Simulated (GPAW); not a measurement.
## Work function of CO/Ag(100) at several levels

How far do functional and basis move the work function of CO/Ag(100)?

Method: GPAW, PAW setups; slab in vacuum, relaxation, in the first sound run; inputs show where later runs differ, in GPAW 26.7.0.

### 1. The starting structure

The cell holds 6 atoms: 4 Ag, 1 C and 1 O. Its edges and angles: a = 2.892 Å, b = 2.892 Å, c = 24.966 Å, α = 90.0°, β = 90.0°, γ = 90.0°. Vacuum lies along c.

Coordinates:

```
Ag C O
1.0
     2.89207    0.00000    0.00000
     0.00000    2.89207    0.00000
     0.00000    0.00000   24.96625
Ag C O
4 1 1
Cartesian
  1.4460 1.4460 8.0000
  0.0000 0.0000 10.0450
  1.4460 1.4460 12.0900
  0.0000 0.0000 14.1350
  1.4460 0.0000 15.8063
  1.4460 0.0000 16.9663
```

### 2. Relaxing the atoms

Forces are removed first; all later runs use this geometry. The lowest 2 atoms are held at bulk positions and keep their forces.

Contents of run.py:

```python
import json
import numpy as np
from ase import Atoms
from ase.constraints import FixAtoms
from ase.optimize import BFGS
from gpaw import GPAW, PW

slab = Atoms(
    ['Ag', 'Ag', 'Ag', 'Ag', 'C', 'O'],
    positions=[
        [1.44603, 1.44603, 8.00000],
        [0.00000, 0.00000, 10.04500],
        [1.44603, 1.44603, 12.09000],
        [0.00000, 0.00000, 14.13500],
        [1.44603, 0.00000, 15.80625],
        [1.44603, 0.00000, 16.96625]],
    cell=[[2.89207, 0.0, 0.0], [0.0, 2.89207, 0.0], [0.0, 0.0, 24.96625]],
    pbc=[True, True, False])

slab.calc = GPAW(mode=PW(500), xc='PBE', kpts={'size': (11, 11, 1), 'gamma': True},
                 occupations={'name': 'fermi-dirac', 'width': 0.1}, nbands='160%',
                 convergence={'density': 1e-05}, maxiter=200,
                 poissonsolver={'dipolelayer': 'xy'},
                 symmetry={'tolerance': 1e-3, 'extra_ids': [1, 1, 0, 0, 0, 0]}, txt='slab.txt')
result = {}
slab.set_constraint(FixAtoms([0, 1]))
path = []
opt = BFGS(slab, maxstep=0.2)
opt.attach(lambda: path.append((slab.get_potential_energy(), slab.positions.tolist(), slab.get_forces().tolist())))
result['relaxed'] = bool(opt.run(fmax=0.03, steps=40))
result['path'] = path
energy = slab.get_potential_energy()
fermi = slab.calc.get_fermi_level()
v = slab.calc.get_electrostatic_potential().mean((0, 1)) - fermi
n = slab.calc.get_pseudo_density().mean((0, 1))
L = slab.cell[2, 2]
z = np.arange(len(v)) * L / len(v)
low, high = slab.positions[:, 2].min(), slab.positions[:, 2].max()
below, above = np.interp([low - 5.8, high + 5.8], z, v)
slopes = [np.interp(x, z, np.gradient(v, z)) for x in (low - 5.8, high + 5.8)]
eps = np.array([[slab.calc.get_eigenvalues(k, s) for k in range(len(slab.calc.get_ibz_k_points()))]
                for s in range(slab.calc.get_number_of_spins())]) - fermi
top, bottom = eps[eps < 0].max(), eps[eps > 0].min()
dipole = slab.get_dipole_moment()[2]
print(f'energy {energy:.4f} eV, Fermi level {fermi:.4f} eV, dipole {dipole:.5f} e A')
print(f'potential 5.8 A off the faces, from the Fermi level: lower {below:.4f} eV, upper {above:.4f} eV')
print(f'slope of the potential there: lower {slopes[0]:.5f}, upper {slopes[1]:.5f} eV/A')
print(f'nearest levels on the mesh: {top:.4f} and {bottom:.4f} eV')
print('magnetic moment', round(slab.get_magnetic_moment(), 3))
result.update(energy=energy, fermi=fermi, dipole=dipole, below=below, above=above, slopes=slopes, edges=[top, bottom],
              z=z.tolist(), v=v.tolist(), n=n.tolist(), positions=slab.positions.tolist(),
              forces=slab.get_forces(apply_constraint=False).tolist(), moments=slab.get_magnetic_moments().tolist())
json.dump(result, open('result.json', 'w'))
```

Run with:

```
OMP_NUM_THREADS=1 OPENBLAS_NUM_THREADS=1 python run.py
```

What it wrote:

```text
Step          Energy          fmax
BFGS:    0      -25.172076        0.333842
BFGS:    1      -25.172578        0.519549
BFGS:    2      -25.174562        0.298755
BFGS:    3      -25.180714        0.431348
BFGS:    4      -25.183324        0.391495
BFGS:    5      -25.185500        0.242096
BFGS:    6      -25.187362        0.256007
BFGS:    7      -25.190786        0.363001
BFGS:    8      -25.194838        0.389052
BFGS:    9      -25.202661        0.212428
BFGS:   10      -25.183015        0.745751
BFGS:   11      -25.203067        0.669324
BFGS:   12      -25.205587        0.158062
BFGS:   13      -25.206174        0.301351
BFGS:   14      -25.206720        0.105403
BFGS:   15      -25.206969        0.097329
BFGS:   16      -25.208234        0.211413
BFGS:   17      -25.208511        0.076525
BFGS:   18      -25.208566        0.009668
energy -25.1794 eV, Fermi level 0.4010 eV, dipole -0.05132 e A
potential 5.8 A off the faces, from the Fermi level: lower 4.2981 eV, upper 5.4223 eV
slope of the potential there: lower 0.00038, upper 0.00052 eV/A
nearest levels on the mesh: -0.0239 and 0.0140 eV
magnetic moment 0.0
```

The job ended after 84 min (1 thread of Arm Neoverse V1, shared host; peak memory 0.44 GiB).

Step by step:

```csv
step,energy less that of the first step (eV),largest force (eV/Å)
1,0.0000,0.3338
2,-0.0005,0.5195
3,-0.0025,0.2988
4,-0.0086,0.4313
5,-0.0112,0.3915
6,-0.0133,0.2421
7,-0.0151,0.2560
8,-0.0184,0.3630
9,-0.0222,0.3891
10,-0.0296,0.2124
11,-0.0085,0.7458
12,-0.0295,0.6693
13,-0.0324,0.1581
14,-0.0328,0.3014
15,-0.0334,0.1054
16,-0.0337,0.0973
17,-0.0352,0.2114
18,-0.0354,0.0765
19,-0.0355,0.0097
```

The atoms that moved most (Å):

```csv
atom,dx,dy,dz,length
C5,0.000,0.000,0.237,0.237
O6,0.000,0.000,0.235,0.235
Ag4,0.000,0.000,0.183,0.183
Ag3,0.000,0.000,0.084,0.084
```

Final coordinates:

```xyz
6
Lattice="2.8921 0.0000 0.0000 0.0000 2.8921 0.0000 0.0000 0.0000 24.9663" Properties=species:S:1:pos:R:3
Ag    1.4460    1.4460    8.0000
Ag    0.0000    0.0000   10.0450
Ag    1.4460    1.4460   12.1741
Ag    0.0000    0.0000   14.3176
C     1.4460    0.0000   16.0436
O     1.4460    0.0000   17.2011
```

Numbers from this step:

| Property | Result |
| --- | --- |
| dipole along the normal | -0.05132 e·Å |
| levels nearest the Fermi level on the mesh | -0.02393, 0.01403 eV from the Fermi level |
| upper work function | 5.422 eV |
| lower work function | 4.298 eV |

Table of electrostatic potential energy of an electron (without an applied field's), less the Fermi level, planar mean by z:

z (Å), electrostatic potential energy of an electron (without an applied field's), less the Fermi level, planar mean (eV) and a bar from the least value:
```
      0.0        4.9 #############################
      0.5        4.3 #############################
      1.0        4.3 #############################
      1.5        4.3 #############################
      2.0        4.3 #############################
      2.5        4.3 #############################
      3.0        4.3 #############################
      3.5        4.3 #############################
      4.0        4.3 #############################
      4.5        4.3 #############################
      5.0        4.3 ############################
      5.5        4.2 ############################
      6.0        4.1 ############################
      6.5        3.5 ###########################
      7.0        1.3 #########################
      7.5       -7.2 #############
      8.0      -17.2 
      8.5       -7.4 #############
      9.0       -0.8 ######################
      9.5       -6.5 ##############
     10.0      -17.3 
     10.5       -8.7 ###########
     11.0       -0.4 ######################
     11.5       -3.6 ##################
     12.0      -15.7 ##
     12.5      -12.1 #######
     13.0       -1.4 #####################
     13.5       -1.7 #####################
     14.0      -12.8 ######
     14.5      -16.1 ##
     15.0       -4.0 ##################
     15.5       -1.6 #####################
     16.0      -10.5 #########
     16.5       -2.6 ###################
     17.0       -5.8 ###############
     17.5       -1.9 ####################
     18.0        4.4 #############################
     18.5        5.3 ##############################
     19.0        5.4 ##############################
     19.5        5.4 ##############################
     20.0        5.4 ##############################
     20.5        5.4 ##############################
     21.0        5.4 ##############################
     21.5        5.4 ##############################
     22.0        5.4 ##############################
     22.5        5.4 ##############################
     23.0        5.4 ##############################
     23.5        5.4 ##############################
     24.0        5.4 ##############################
     24.5        5.4 ##############################
```

The pseudo valence density, planar mean oscillates, so the rows of the table below give means over windows of 2.13 Å about each position, cut where the curve ends. Its maxima inside the range that stand out by 2 % of the span (Å: e/Å³): 8.0: 2.21, 10.0: 2.20, 12.2: 2.23, 14.2: 2.17, 17.2: 0.796. Its minima: 9.1: 0.267, 11.1: 0.234, 13.3: 0.237, 15.3: 0.292.

The pseudo valence density, planar mean by z; means over each step:

```csv
z (Å),"pseudo valence density, planar mean (e/Å³)"
3.19,1.9e-5
5.32,0.00424
7.46,0.851
9.58,0.976
11.71,0.957
13.84,0.947
15.97,0.409
18.11,0.233
20.23,9.6e-5
```

The relaxation lowered the energy of the cell by 0.0355 eV (energies extrapolated to zero smearing; the optimiser's log prints free energies). The largest force left on a free atom is 0.0097 eV/Å.

### 3. The slab's potential

With the geometry fixed, the planar mean of the potential gives the vacuum level on each side.

This step: GPAW, PAW setups; slab in vacuum (GPAW 26.7.0).

Changes to run.py since step 2:

```diff
@@ -3,4 +3,2 @@
 from ase import Atoms
-from ase.constraints import FixAtoms
-from ase.optimize import BFGS
 from gpaw import GPAW, PW
@@ -12,6 +10,6 @@
         [0.00000, 0.00000, 10.04500],
-        [1.44603, 1.44603, 12.09000],
-        [0.00000, 0.00000, 14.13500],
-        [1.44603, 0.00000, 15.80625],
-        [1.44603, 0.00000, 16.96625]],
+        [1.44603, 1.44603, 12.17409],
+        [-0.00000, 0.00000, 14.31758],
+        [1.44603, 0.00000, 16.04359],
+        [1.44603, -0.00000, 17.20107]],
     cell=[[2.89207, 0.0, 0.0], [0.0, 2.89207, 0.0], [0.0, 0.0, 24.96625]],
@@ -23,10 +21,4 @@
                  poissonsolver={'dipolelayer': 'xy'},
-                 symmetry={'tolerance': 1e-3, 'extra_ids': [1, 1, 0, 0, 0, 0]}, txt='slab.txt')
+                 symmetry={'tolerance': 1e-3}, txt='slab.txt')
 result = {}
-slab.set_constraint(FixAtoms([0, 1]))
-path = []
-opt = BFGS(slab, maxstep=0.2)
-opt.attach(lambda: path.append((slab.get_potential_energy(), slab.positions.tolist(), slab.get_forces().tolist())))
-result['relaxed'] = bool(opt.run(fmax=0.03, steps=40))
-result['path'] = path
 energy = slab.get_potential_energy()
```

What it wrote:

```text
energy -25.1794 eV, Fermi level 0.4008 eV, dipole -0.05142 e A
potential 5.8 A off the faces, from the Fermi level: lower 4.2985 eV, upper 5.4227 eV
slope of the potential there: lower 0.00034, upper 0.00056 eV/A
nearest levels on the mesh: -0.0238 and 0.0138 eV
magnetic moment 0.0
```

The job ended after 13 min (1 thread; peak memory 0.44 GiB).

This step gave:

```
dipole along the normal                    : -0.05142 e·Å
levels nearest the Fermi level on the mesh : -0.02383, 0.01381 eV from the Fermi level
upper work function                        : 5.423 eV
lower work function                        : 4.299 eV
```

The electrostatic potential energy of an electron (without an applied field's), less the Fermi level, planar mean oscillates, so the rows of the table below give means over windows of 2.08 Å about each position, cut where the curve ends. Its maxima inside the range that stand out by 2 % of the span (Å: eV): 9.1: -0.774, 11.1: -0.167, 13.2: -0.175, 15.3: -0.872, 16.6: -1.42. Its minima: 8.0: -17.2, 10.1: -17.4, 12.2: -17.4, 14.3: -18.0, 16.1: -10.5, 17.2: -8.52.

Electrostatic potential energy of an electron (without an applied field's), less the Fermi level, planar mean against z; means over each step:

```csv
z (Å),"electrostatic potential energy of an electron (without an applied field's), less the Fermi level, planar mean (eV)"
1.04,4.35
3.12,4.30
5.20,4.22
7.28,-5.01
9.36,-8.21
11.44,-7.62
13.52,-7.71
15.60,-5.62
17.68,0.258
19.76,5.41
21.84,5.42
23.92,5.39
```

The pseudo valence density, planar mean oscillates, so the rows of the table below give means over windows of 2.13 Å about each position, cut where the curve ends. Its maxima inside the range that stand out by 2 % of the span (Å: e/Å³): 8.0: 2.21, 10.0: 2.20, 12.2: 2.23, 14.2: 2.17, 17.2: 0.796. Its minima: 9.1: 0.267, 11.1: 0.234, 13.3: 0.237, 15.3: 0.292.

The pseudo valence density, planar mean by z; means over each step:

z (Å), pseudo valence density, planar mean (e/Å³) and a bar:
```
     3.19       0.00 
     5.32       0.00 
     7.46       0.85 ##########################
     9.58       0.98 ##############################
    11.71       0.96 #############################
    13.84       0.95 #############################
    15.97       0.41 #############
    18.11       0.23 #######
    20.23       0.00
```

Force by atom:

```csv
atom,x (eV/Å),y (eV/Å),z (eV/Å),size
Ag1,0.0000,0.0000,-0.0814,0.0814
Ag2,0.0000,0.0000,0.0788,0.0788
Ag3,0.0000,0.0000,-0.0103,0.0103
Ag4,0.0000,0.0000,0.0065,0.0065
C5,0.0000,0.0000,-0.0006,0.0006
O6,0.0000,0.0000,0.0064,0.0064
```

The potential is flat to 5.6e-4 eV/Å where it is read, so the vacuum is wide enough.

### 4. Self-consistent run: xc = "RPBE"

The same geometry under RPBE, to see how far the functional moves the levels against the vacuum.

Changes to run.py since step 3:

```diff
@@ -17,3 +17,3 @@
 
-slab.calc = GPAW(mode=PW(500), xc='PBE', kpts={'size': (11, 11, 1), 'gamma': True},
+slab.calc = GPAW(mode=PW(500), xc='RPBE', kpts={'size': (11, 11, 1), 'gamma': True},
                  occupations={'name': 'fermi-dirac', 'width': 0.1}, nbands='160%',
```

What it wrote:

```text
energy -22.5684 eV, Fermi level 0.5629 eV, dipole -0.05407 e A
potential 5.8 A off the faces, from the Fermi level: lower 4.0984 eV, upper 5.2796 eV
slope of the potential there: lower 0.00039, upper 0.00050 eV/A
nearest levels on the mesh: -0.0255 and 0.0127 eV
magnetic moment 0.0
```

Run time: 9.1 min. Hardware: 1 thread; peak memory 0.44 GiB.

Numbers from this step:

- dipole along the normal: -0.05407 e·Å
- levels nearest the Fermi level on the mesh: -0.02548, 0.01271 eV from the Fermi level
- upper work function: 5.280 eV
- lower work function: 4.098 eV

Table of electrostatic potential energy of an electron (without an applied field's), less the Fermi level, planar mean by z:

```csv
z (Å),"electrostatic potential energy of an electron (without an applied field's), less the Fermi level, planar mean (eV)"
0.0,4.69
0.5,4.10
1.0,4.10
1.5,4.10
2.0,4.10
2.5,4.10
3.0,4.10
3.5,4.10
4.0,4.10
4.5,4.09
5.0,4.08
5.5,4.03
6.0,3.86
6.5,3.27
7.0,1.06
7.5,-7.34
8.0,-17.3
8.5,-7.54
9.0,-0.955
9.5,-6.66
10.0,-17.4
10.5,-8.81
11.0,-0.595
11.5,-3.76
12.0,-15.8
12.5,-12.3
13.0,-1.57
13.5,-1.83
14.0,-13.0
14.5,-16.3
15.0,-4.12
15.5,-1.75
16.0,-10.7
16.5,-2.78
17.0,-5.99
17.5,-2.06
18.0,4.30
18.5,5.15
19.0,5.26
19.5,5.27
20.0,5.28
20.5,5.28
21.0,5.28
21.5,5.28
22.0,5.28
22.5,5.28
23.0,5.28
23.5,5.28
24.0,5.28
24.5,5.28
```

The pseudo valence density, planar mean oscillates, so the rows of the table below give means over windows of 2.13 Å about each position, cut where the curve ends. Its maxima inside the range that stand out by 2 % of the span (Å: e/Å³): 8.0: 2.21, 10.0: 2.20, 12.2: 2.23, 14.2: 2.17, 17.2: 0.796. Its minima: 9.1: 0.266, 11.1: 0.233, 13.3: 0.237, 15.3: 0.292.

Pseudo valence density, planar mean against z; means over each step:

```csv
z (Å),"pseudo valence density, planar mean (e/Å³)"
3.19,2.3e-5
5.32,0.00422
7.46,0.852
9.58,0.976
11.71,0.957
13.84,0.947
15.97,0.409
18.11,0.233
20.23,1.0e-4
```

Force by atom:

```csv
atom,x (eV/Å),y (eV/Å),z (eV/Å),size
Ag1,0.000,0.000,-0.300,0.300
Ag2,0.000,0.000,0.095,0.095
Ag3,0.000,0.000,-0.005,0.005
Ag4,0.000,0.000,-0.044,0.044
C5,0.000,0.000,-0.167,0.167
O6,0.000,0.000,0.426,0.426
```

The upper face's work function is 5.280 eV, against 5.423 eV in the first plane-wave PBE run at this geometry.

### 5. Self-consistent run: xc = "LDA"

The same geometry under LDA, to see how far the functional moves the levels against the vacuum.

Changes to run.py since step 4:

```diff
@@ -17,3 +17,3 @@
 
-slab.calc = GPAW(mode=PW(500), xc='RPBE', kpts={'size': (11, 11, 1), 'gamma': True},
+slab.calc = GPAW(mode=PW(500), xc='LDA', kpts={'size': (11, 11, 1), 'gamma': True},
                  occupations={'name': 'fermi-dirac', 'width': 0.1}, nbands='160%',
```

What it wrote:

```text
energy -30.3818 eV, Fermi level 0.0102 eV, dipole -0.04841 e A
potential 5.8 A off the faces, from the Fermi level: lower 4.7166 eV, upper 5.7757 eV
slope of the potential there: lower 0.00043, upper 0.00054 eV/A
nearest levels on the mesh: -0.0154 and 0.0152 eV
magnetic moment 0.0
```

Run time: 6.8 min. Hardware: 1 thread; peak memory 0.44 GiB.

Numbers from this step:

```
dipole along the normal                    : -0.04841 e·Å
levels nearest the Fermi level on the mesh : -0.01545, 0.01516 eV from the Fermi level
upper work function                        : 5.776 eV
lower work function                        : 4.717 eV
```

The upper face's work function is 5.776 eV, against 5.423 eV in the first plane-wave PBE run at this geometry.

### 6. OptPBE vdW: xc = "optPBE-vdW"

The same geometry under optPBE-vdW, to see how far the functional moves the levels against the vacuum (the van der Waals functionals take revPBE setups).

Changes to run.py since step 5:

```diff
@@ -17,3 +17,3 @@
 
-slab.calc = GPAW(mode=PW(500), xc='LDA', kpts={'size': (11, 11, 1), 'gamma': True},
+slab.calc = GPAW(mode=PW(500), xc='optPBE-vdW', kpts={'size': (11, 11, 1), 'gamma': True},
                  occupations={'name': 'fermi-dirac', 'width': 0.1}, nbands='160%',
```

What it wrote:

```text
energy -87.9434 eV, Fermi level 0.2937 eV, dipole -0.05510 e A
potential 5.8 A off the faces, from the Fermi level: lower 4.4720 eV, upper 5.6760 eV
slope of the potential there: lower 0.00039, upper 0.00051 eV/A
nearest levels on the mesh: -0.0019 and 0.0111 eV
magnetic moment 0.0
```

It took 8.4 min on 1 thread; peak memory 0.59 GiB.

This step gave:

```
dipole along the normal                    : -0.05510 e·Å
levels nearest the Fermi level on the mesh : -0.001885, 0.01110 eV from the Fermi level
upper work function                        : 5.676 eV
lower work function                        : 4.472 eV
```

The upper face's work function is 5.676 eV, against 5.423 eV in the first plane-wave PBE run at this geometry.

### 7. Self-consistent run: xc = "revPBE"

The same geometry under revPBE, to see how far the functional moves the levels against the vacuum.

Changes to run.py since step 6:

```diff
@@ -17,3 +17,3 @@
 
-slab.calc = GPAW(mode=PW(500), xc='optPBE-vdW', kpts={'size': (11, 11, 1), 'gamma': True},
+slab.calc = GPAW(mode=PW(500), xc='revPBE', kpts={'size': (11, 11, 1), 'gamma': True},
                  occupations={'name': 'fermi-dirac', 'width': 0.1}, nbands='160%',
```

What it wrote:

```text
energy -23.0001 eV, Fermi level 0.5381 eV, dipole -0.05284 e A
potential 5.8 A off the faces, from the Fermi level: lower 4.1247 eV, upper 5.2795 eV
slope of the potential there: lower 0.00036, upper 0.00049 eV/A
nearest levels on the mesh: -0.0245 and 0.0139 eV
magnetic moment 0.0
```

Elapsed: 9.4 min, on 1 thread; peak memory 0.44 GiB.

Numbers from this step:

```yaml
dipole_along_the_normal: -0.05284 e·Å
levels_nearest_the_fermi_level_on_the_mesh: -0.02448, 0.01388 eV from the Fermi level
upper_work_function: 5.279 eV
lower_work_function: 4.125 eV
```

The electrostatic potential energy of an electron (without an applied field's), less the Fermi level, planar mean oscillates, so the rows of the table below give means over windows of 2.08 Å about each position, cut where the curve ends. Its maxima inside the range that stand out by 2 % of the span (Å: eV): 9.1: -0.903, 11.1: -0.293, 13.2: -0.296, 15.3: -0.987, 16.6: -1.54. Its minima: 8.0: -17.3, 10.1: -17.5, 12.2: -17.4, 14.3: -18.1, 16.1: -10.6, 17.2: -8.64.

Electrostatic potential energy of an electron (without an applied field's), less the Fermi level, planar mean against z; means over each step:

z (Å), electrostatic potential energy of an electron (without an applied field's), less the Fermi level, planar mean (eV) and a bar from the least value:
```
     1.04        4.2 ############################
     3.12        4.1 ###########################
     5.20        4.0 ###########################
     7.28       -5.1 #######
     9.36       -8.3 
    11.44       -7.7 #
    13.52       -7.8 #
    15.60       -5.7 ######
    17.68        0.1 ###################
    19.76        5.3 ##############################
    21.84        5.3 ##############################
    23.92        5.2 ##############################
```

The upper face's work function is 5.279 eV, against 5.423 eV in the first plane-wave PBE run at this geometry.

[end of part 1 of 2]

[Logs are printed without paths, hosts, clocks, repeated set-up lines and the standing remarks that a program may print on its own settings, such as how far it seeks lower states.]

[Hosts, paths, dates, database ids (printed as entryN), source tags and the programs' standing remarks are cut or masked in the printed files.]
